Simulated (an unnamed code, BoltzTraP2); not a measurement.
# Strain and the band edges of RbCuCl2 (invented, CuAu-ordered zincblende type)

Wanted: volume and shear deformation potentials of RbCuCl2 (invented, CuAu-ordered zincblende type), with elastic constants from the same runs. The cell was relaxed beforehand at this level; its volume lies 13.9 % under that of the starting entry.

Method: DFT PBEsol, scalar-relativistic, plane waves, PAW, in the unnamed code.

### Step 1. The starting structure

Symmetry: P-4m2, No. 115, tetragonal system. The conventional cell has a = 4.257 Å, b = 4.257 Å, c = 6.401 Å, α = 90.00°, β = 90.00°, γ = 90.00°. Nearest to Rb lie 4 Cl at 3.07 Å. Nearest to Cu lie 4 Cl at 2.35 Å. Nearest to Cl lie 2 Cu at 2.35 Å and 2 Rb at 3.07 Å. Farther neighbours and most contacts between anions are not listed.

### Step 2. Tight relaxation

The runs that follow take small differences, which need a base closer to rest than an ordinary relaxation gives.

Contents of input.yaml:

```yaml
crystal:
  lattice:
    - [4.2567489841, 0.0, 0.0]
    - [0.0, 4.2567489841, 0.0]
    - [0.0, 0.0, 6.4011601344]
  atoms:
    - { symbol: Rb, position: [0.0, 0.0, 0.0] }
    - { symbol: Cu, position: [0.5, 0.5, 0.5] }
    - { symbol: Cl, position: [0.0, 0.5, 0.3461720295] }
    - { symbol: Cl, position: [0.5, 0.0, 0.6538279705] }
kpoints:
  mp_grid: { grid: [6, 6, 4] }
hamiltonian:
  xc: pbesol
scf:
  occupations: { method: fixed }
output:
  forces: true
  stress: true
  eigenvalues: true
  write_density: true
  write_potential: true
  elf: true
  volumetric_format: npy
relax:
  adjacent_minimum: "off"
  f_tol: 0.001
  max_steps: 60
  cell: { stress_tol: 0.01 }
```

Started as:

```console
$ dft run input.yaml --threads 2 --pin off --max-ram 5120MiB --backend cpu --events-out ev --progress --plain --runs-dir out
```

Numbers of over 12 decimals in the logs are rounded to 6 here.

The program printed:

```text
Engine: dft, x86_64-unknown-linux-gnu
Pseudopotentials: kind: paw
Pseudopotential: Rb, paw, valence charge 9, recommended cutoff 420 eV (normal), Rb.paw
Pseudopotential: Cu, paw, valence charge 19, recommended cutoff 420 eV (normal), Cu.paw
Pseudopotential: Cl, paw, valence charge 7, recommended cutoff 420 eV (normal), Cl.paw
Functional definition: PBEsol
  exchange = pbesol_x
[...]
F+E_penalty+E_count = -11931.51409313 eV   max|allowed force component| = 1.828e-4 eV/Å   (the final SCF, on the basis selected at the relaxed cell)
  cell:  # Å, volume = 116.1084 Å³
    - [4.258455, 0.0, 0]
    - [0.0, 4.258455, 0.0]
    - [0, 0.0, 6.402648]
  atoms:
    - { symbol: Rb, position: [0, 0.0, 0] }
    - { symbol: Cu, position: [0.500000, 0.500000, 0.500000] }
    - { symbol: Cl, position: [0, 0.500000, 0.346070] }
    - { symbol: Cl, position: [0.500000, 0.0, 0.653930] }
[key lines of the parts left out:]
SCF converged after 7 iterations
Free energy (F): -11931.514093 eV
Fermi energy:    4.512749 eV
P = ⅓ Tr σ = 0.0000 GPa (0.000 kbar)
```

Run time: 6.9 s. Hardware: 2 threads of AMD EPYC 9R45, shared host; peak memory 0.47 GiB; 13 s of CPU time.

Little changed from the start: no atom moved by 0.005 Å and no cell edge by 0.1 %.

Numbers from this step:

```yaml
free_energy: -11931.5141 eV
pressure: 4.57e-5 GPa
energy_per_atom: -2982.8785 eV
volume_per_atom: 29.03 Å³
vbm_k: 0.1667, 0.1667, 0
cbm_k: 0, 0, 0
gap_on_the_ground_state_mesh: 1.138 eV
direct_gap_on_the_ground_state_mesh: 1.257 eV
```

### Step 3. Curvature at the band edges

Central differences along 13 directions give the curvature at each extremum. Two step lengths are used, which the caption names.

Contents of input.yaml:

```yaml
crystal:
  lattice:
    - [4.2584552689, 0.0, 0.0]
    - [0.0, 4.2584552689, 0.0]
    - [0.0, 0.0, 6.4026477904]
  atoms:
    - { symbol: Rb, position: [0.0, 0.0, 0.0] }
    - { symbol: Cu, position: [0.5, 0.5, 0.5] }
    - { symbol: Cl, position: [0.0, 0.5, 0.3460699535] }
    - { symbol: Cl, position: [0.5, 0.0, 0.6539300465] }
kpoints:
  mp_grid: { grid: [6, 6, 4] }
hamiltonian:
  xc: pbesol
scf:
  occupations: { method: gaussian, width: 0.01 }
  n_extra_bands: 10
output:
  eigenvalues: true
  eigenstates:
    kpoints:
      - [0.0, 0.0, 0.0]
      - [0.005422034, 0.0, 0.0]
      - [0.0, 0.005422034, 0.0]
      - [0.0, 0.0, 0.008152104]
      - [0.003833957, 0.003833957, 0.0]
      - [0.003833957, -0.003833957, 0.0]
      - [0.003833957, 0.0, 0.005764408]
      - [0.003833957, 0.0, -0.005764408]
      [... 151 more points cut here ...]
checkpoint:
  read: start.run
  write: ck
  compress: false
  write_wavefunctions: false
  write_every: 100000
```

The program printed:

```text
Warning: checkpoint.read: basis.xc_grid differs: saved 2, current 1 (points along each axis for each point of the dense box; where the key is left out runs that use forces, runs that use the stress, dielectric runs by a finite field, finite-displacement phonons, runs of phonons.displacement_patterns under a GGA or a meta-GGA, phonons by method: dfpt, dielectric runs by the response, runs on support functions, runs on [...]
[...]
--- Band table (eV; the first three rows and the last of 30) ---
  k-point 0: bands = [... 17 lower, 3.5845, 4.2688, 4.2688, 4.3933, 5.6507, 7.6344, 9.1435, 9.3565, ... 6 higher]
  k-point 1: bands = [... 17 lower, 3.5729, 4.2819, 4.2819, 4.3334, 6.1024, 7.7427, 8.7726, 9.6625, ... 6 higher]
  k-point 2: bands = [... 17 lower, 3.5629, 4.2931, 4.2952, 4.2952, 7.0228, 7.1153, 8.9570, 9.6429, ... 6 higher]
  k-point 29: bands = [... 17 lower, 3.3461, 3.3461, 3.9420, 4.0300, 8.3414, 8.8863, 8.8863, 10.8123, ... 6 higher]
[key lines of the parts left out:]
SCF converged after 3 iterations
Free energy (F): -11931.514108 eV
Fermi energy:    5.081786 eV
```

Wall time 8.2 s (2 threads); peak memory 0.59 GiB; 16 s of CPU time.

This step gave:

```yaml
gap: 1.133 eV
least_direct_gap_at_the_extrema: 1.257 eV
```

Principal masses from central differences at 0.008 and 0.03 1/Å; none where several bands meet, where no mass tensor could be fitted or where the gap at the point is too small for a parabola. Band extrema:

| band | point | k1 | k2 | k3 | valleys in the zone | degeneracy | E - E_VBM (eV) | direct gap there (eV) | m1 (m_e) | m2 (m_e) | m3 (m_e) | DOS mass of one valley (m_e) | conductivity mass (m_e) | non-parabolicity (1/eV) |
| --- | --- | --- | --- | --- | --- | --- | --- | --- | --- | --- | --- | --- | --- | --- |
| conduction | Γ | 0 | 0 | 0 | 1 | 1 | 1.133 | 1.257 | 0.381 | 0.381 | 0.448 | 0.402 | 0.401 | - |
| valence | Γ-M 0.28 | 0.1424 | 0.1424 | 0 | 4 | 1 | 0 | 1.869 | 1.91 | 3.48 | 18.2 | 4.95 | 3.47 | - |
| valence | A | -0.5 | -0.5 | -0.5 | 1 | 1 | -0.4881 | 4.311 | 4.9 | 4.9 | 6.32 | 5.33 | 5.3 | - |

The refined gap is 1.133 eV, 5 meV under the value on the ground-state mesh, which misses an extremum.

### Step 4. Strained cell: uniform, +0.5 %

Uniform scaling of the cell gives the volume potentials and the stiffness against it.

The cell differs from the one that the last finished run ended in (a 4.258 → 4.280 Å, b 4.258 → 4.280 Å, c 6.403 → 6.435 Å).

Contents of input.yaml:

```yaml
crystal:
  lattice:
    - [4.2797475452, 0.0, 0.0]
    - [0.0, 4.2797475452, 0.0]
    - [0.0, 0.0, 6.4346610293]
  atoms:
    - { symbol: Rb, position: [0.0, 0.0, 0.0] }
    - { symbol: Cu, position: [0.5, 0.5, 0.5] }
    - { symbol: Cl, position: [0.0, 0.5, 0.3460699535] }
    - { symbol: Cl, position: [0.5, 0.0, 0.6539300465] }
kpoints:
  mp_grid: { grid: [6, 6, 4] }
hamiltonian:
  xc: pbesol
scf:
  occupations: { method: gaussian, width: 0.01 }
  n_extra_bands: 7
output:
  forces: true
  stress: true
  eigenvalues: true
  eigenstates:
    kpoints:
      - [0.0, 0.0, 0.0]
      - [-0.142365782, -0.142365782, 0.0]
      - [-0.142365782, 0.142365782, 0.0]
  write_potential: true
  volumetric_format: npy
relax:
  adjacent_minimum: "off"
  f_tol: 0.002
  max_steps: 30
```

The program printed:

```text
[...]
k-point 29: bands = [... 17 lower, 3.2498, 3.2498, 3.8424, 3.9154, 8.2014, 8.7568, 8.7568, 10.6121, ... 3 higher]
--- Relaxed structure (3 steps of the walk, 3 accepted, 0 SCFs on fresh bases) ---
  F+E_penalty+E_count = -11931.51189281 eV   max|allowed force component| = 4.130e-5 eV/Å
  atoms:
    - { symbol: Rb, position: [0, 0.0, 0.0] }
    - { symbol: Cu, position: [0.5, 0.5, 0.5] }
    - { symbol: Cl, position: [0, 0.5, 0.346622] }
    - { symbol: Cl, position: [0.5, 0.0, 0.653378] }
[key lines of the parts left out:]
SCF converged after 6 iterations
Free energy (F): -11931.511893 eV
Fermi energy:    4.945750 eV
P = ⅓ Tr σ = -0.3969 GPa (-3.969 kbar)
```

Run time: 5.2 s. Hardware: 2 threads; peak memory 0.48 GiB; 10 s of CPU time.

No atom moved by 0.005 Å in the relaxation.

From the run's Fermi level; bands 1 to 21 are filled. Levels at the listed points:

| k1 | k2 | k3 | band 19 (eV) | band 20 (eV) | band 21 (eV) | band 22 (eV) | band 23 (eV) | band 24 (eV) |
| --- | --- | --- | --- | --- | --- | --- | --- | --- |
| 0 | 0 | 0 | -0.8012 | -0.8012 | -0.6789 | 0.5572 | 2.581 | 4.006 |
| -0.1424 | -0.1424 | 0 | -1.132 | -1.002 | -0.5531 | 1.286 | 3.067 | 4.156 |
| -0.1424 | 0.1424 | 0 | -1.132 | -1.002 | -0.5531 | 1.286 | 3.067 | 4.156 |

The pressure is -0.40 GPa.

### Step 5. Strained cell: uniform, -0.5 %

The same strain reversed: the difference of the two runs gives the linear term.

The cell differs from the one that the last finished run ended in (a 4.280 → 4.237 Å, b 4.280 → 4.237 Å, c 6.435 → 6.371 Å).

Edit input.yaml of step 4 so:

```diff
@@ -2,5 +2,5 @@
   lattice:
-    - [4.2797475452, 0.0, 0.0]
-    - [0.0, 4.2797475452, 0.0]
-    - [0.0, 0.0, 6.4346610293]
+    - [4.2371629925, 0.0, 0.0]
+    - [0.0, 4.2371629925, 0.0]
+    - [0.0, 0.0, 6.3706345514]
   atoms:
```

The program printed:

```text
[...]
Crystal: 4 atoms, lattice volume = 114.376 Å³
Basis set: ecut = 420 eV, 2221 PW (Γ), exchange–correlation on 60×60×90 points (8 copies of the dense FFT grid, shifted against one another)
Bands: 28, of which v1, the nominal top of the filled ones, is band 21 counted from 1 (20 counted from 0)
Symmetry: 8 space group operations
[...]
--- Relaxed structure (3 steps of the walk, 3 accepted, 0 SCFs on fresh bases) ---
  F+E_penalty+E_count = -11931.51180505 eV   max|allowed force component| = 9.168e-5 eV/Å
  atoms:
    - { symbol: Rb, position: [0, 0.0, 0] }
    - { symbol: Cu, position: [0.500000, 0.500000, 0.500000] }
    - { symbol: Cl, position: [0, 0.500000, 0.345528] }
    - { symbol: Cl, position: [0.500000, 0.0, 0.654472] }
[key lines of the parts left out:]
SCF converged after 6 iterations
Free energy (F): -11931.511805 eV
Fermi energy:    5.220460 eV
P = ⅓ Tr σ = 0.4297 GPa (4.297 kbar)
```

The job ended after 5 s (2 threads; peak memory 0.47 GiB).

No atom moved by 0.005 Å in the relaxation.

From the run's Fermi level; bands 1 to 21 are filled. Levels at the listed points:

| k1 | k2 | k3 | band 19 (eV) | band 20 (eV) | band 21 (eV) | band 22 (eV) | band 23 (eV) | band 24 (eV) |
| --- | --- | --- | --- | --- | --- | --- | --- | --- |
| 0 | 0 | 0 | -0.825 | -0.825 | -0.6981 | 0.5808 | 2.524 | 4.115 |
| -0.1424 | -0.1424 | 0 | -1.172 | -1.033 | -0.5746 | 1.326 | 3.039 | 4.255 |
| -0.1424 | 0.1424 | 0 | -1.172 | -1.033 | -0.5746 | 1.326 | 3.039 | 4.255 |

The pressure is 0.43 GPa.

### Step 6. Strained cell: along x, +0.5 %

A stretch along x gives the potentials and stresses for that axis.

The cell differs from the one that the last finished run ended in (a 4.237 → 4.280 Å, b 4.237 → 4.258 Å, c 6.371 → 6.403 Å).

Edit input.yaml of step 5 so:

```diff
@@ -2,5 +2,5 @@
   lattice:
-    - [4.2371629925, 0.0, 0.0]
-    - [0.0, 4.2371629925, 0.0]
-    - [0.0, 0.0, 6.3706345514]
+    - [4.2797475452, 0.0, 0.0]
+    - [0.0, 4.2584552689, 0.0]
+    - [0.0, 0.0, 6.4026477904]
   atoms:
```

The program printed:

```text
[...]
Crystal: 4 atoms, lattice volume = 116.689 Å³
Basis set: ecut = 420 eV, 2265 PW (Γ), exchange–correlation on 60×60×90 points (8 copies of the dense FFT grid, shifted against one another)
Bands: 28, of which v1, the nominal top of the filled ones, is band 21 counted from 1 (20 counted from 0)
Symmetry: 4 space group operations
[...]
k-point 47: bands = [... 17 lower, 3.3091, 3.3124, 3.9093, 3.9886, 8.2982, 8.8403, 8.8526, 10.7501, ... 3 higher]
--- Relaxed structure (4 steps of the walk, 4 accepted, 0 SCFs on fresh bases) ---
  F+E_penalty+E_count = -11931.51376317 eV   max|allowed force component| = 1.226e-4 eV/Å
  atoms:
    - { symbol: Rb, position: [0.0, 0.0, -0.000478231] }
    - { symbol: Cu, position: [0.5, 0.5, 0.499873] }
    - { symbol: Cl, position: [0.0, 0.5, 0.346821] }
    - { symbol: Cl, position: [0.5, 0.0, 0.653784] }
[key lines of the parts left out:]
SCF converged after 6 iterations
Free energy (F): -11931.513763 eV
Fermi energy:    5.035086 eV
P = ⅓ Tr σ = -0.1310 GPa (-1.310 kbar)
```

It took 9.3 s on 2 threads; peak memory 0.51 GiB; 18 s of CPU time.

No atom moved by 0.005 Å in the relaxation.

From the run's Fermi level; bands 1 to 21 are filled. Levels at the listed points:

| k1 | k2 | k3 | band 19 (eV) | band 20 (eV) | band 21 (eV) | band 22 (eV) | band 23 (eV) | band 24 (eV) |
| --- | --- | --- | --- | --- | --- | --- | --- | --- |
| 0 | 0 | 0 | -0.8194 | -0.809 | -0.6892 | 0.5648 | 2.565 | 4.048 |
| -0.1424 | -0.1424 | 0 | -1.151 | -1.018 | -0.5607 | 1.298 | 3.057 | 4.193 |
| -0.1424 | 0.1424 | 0 | -1.151 | -1.018 | -0.5607 | 1.298 | 3.057 | 4.193 |

### Step 7. Strained cell: along x, -0.5 %

The same strain reversed: the difference of the two runs gives the linear term.

The cell differs from the one that the last finished run ended in (a 4.280 → 4.237 Å).

Edit input.yaml of step 6 so:

```diff
@@ -2,3 +2,3 @@
   lattice:
-    - [4.2797475452, 0.0, 0.0]
+    - [4.2371629925, 0.0, 0.0]
     - [0.0, 4.2584552689, 0.0]
```

The program printed:

```text
[...]
Crystal: 4 atoms, lattice volume = 115.528 Å³
Basis set: ecut = 420 eV, 2229 PW (Γ), exchange–correlation on 60×60×90 points (8 copies of the dense FFT grid, shifted against one another)
Bands: 28, of which v1, the nominal top of the filled ones, is band 21 counted from 1 (20 counted from 0)
Symmetry: 4 space group operations
[...]
--- Relaxed structure (4 steps of the walk, 4 accepted, 0 SCFs on fresh bases) ---
  F+E_penalty+E_count = -11931.51374281 eV   max|allowed force component| = 2.358e-4 eV/Å
  atoms:
    - { symbol: Rb, position: [1.1587652845268967e-19, 0.0, 0.000460479] }
    - { symbol: Cu, position: [0.500000, 0.500000, 0.500196] }
    - { symbol: Cl, position: [-1.938200326026355e-19, 0.500000, 0.345300] }
    - { symbol: Cl, position: [0.500000, 0.0, 0.654044] }
[key lines of the parts left out:]
SCF converged after 6 iterations
Free energy (F): -11931.513743 eV
Fermi energy:    5.128654 eV
P = ⅓ Tr σ = 0.1350 GPa (1.350 kbar)
```

Wall time 10 s (2 threads); peak memory 0.52 GiB.

Hardly anything moved in the relaxation; the energy changed by under 0.2 meV an atom.

From the run's Fermi level; bands 1 to 21 are filled. Levels at the listed points:

| k1 | k2 | k3 | band 19 (eV) | band 20 (eV) | band 21 (eV) | band 22 (eV) | band 23 (eV) | band 24 (eV) |
| --- | --- | --- | --- | --- | --- | --- | --- | --- |
| 0 | 0 | 0 | -0.8169 | -0.806 | -0.6877 | 0.573 | 2.541 | 4.075 |
| -0.1424 | -0.1424 | 0 | -1.152 | -1.017 | -0.5668 | 1.313 | 3.049 | 4.219 |
| -0.1424 | 0.1424 | 0 | -1.152 | -1.017 | -0.5668 | 1.313 | 3.049 | 4.219 |

### Step 8. Strained cell: along z, +0.5 %

A stretch along z gives the potentials and stresses for that axis.

The cell differs from the one that the last finished run ended in (a 4.237 → 4.258 Å, c 6.403 → 6.435 Å).

Edit input.yaml of step 7 so:

```diff
@@ -2,5 +2,5 @@
   lattice:
-    - [4.2371629925, 0.0, 0.0]
+    - [4.2584552689, 0.0, 0.0]
     - [0.0, 4.2584552689, 0.0]
-    - [0.0, 0.0, 6.4026477904]
+    - [0.0, 0.0, 6.4346610293]
   atoms:
```

The program printed:

```text
[...]
Crystal: 4 atoms, lattice volume = 116.689 Å³
Basis set: ecut = 420 eV, 2261 PW (Γ), exchange–correlation on 60×60×90 points (8 copies of the dense FFT grid, shifted against one another)
Bands: 28, of which v1, the nominal top of the filled ones, is band 21 counted from 1 (20 counted from 0)
Symmetry: 8 space group operations
[...]
k-point 29: bands = [... 17 lower, 3.3203, 3.3203, 3.9078, 3.9975, 8.2862, 8.8357, 8.8357, 10.7356, ... 3 higher]
--- Relaxed structure (3 steps of the walk, 3 accepted, 0 SCFs on fresh bases) ---
  F+E_penalty+E_count = -11931.51376791 eV   max|allowed force component| = 4.268e-5 eV/Å
  atoms:
    - { symbol: Rb, position: [0, 0.0, 0] }
    - { symbol: Cu, position: [0.5, 0.5, 0.5] }
    - { symbol: Cl, position: [0, 0.5, 0.345737] }
    - { symbol: Cl, position: [0.5, 0.0, 0.654263] }
[key lines of the parts left out:]
SCF converged after 5 iterations
Free energy (F): -11931.513768 eV
Fermi energy:    5.038183 eV
P = ⅓ Tr σ = -0.1448 GPa (-1.448 kbar)
```

Elapsed: 4.8 s, on 2 threads; peak memory 0.47 GiB.

[end of part 1 of 2]

[Launcher and loader lines and one remark on files are left out of these logs.]

[Logs are printed without paths, hosts, clocks, repeated set-up lines and the standing remarks that a program may print on its own settings, such as how far it seeks lower states.]

[Hosts, paths, dates, database ids (printed as entryN), source tags and the programs' standing remarks are cut or masked in the printed files.]
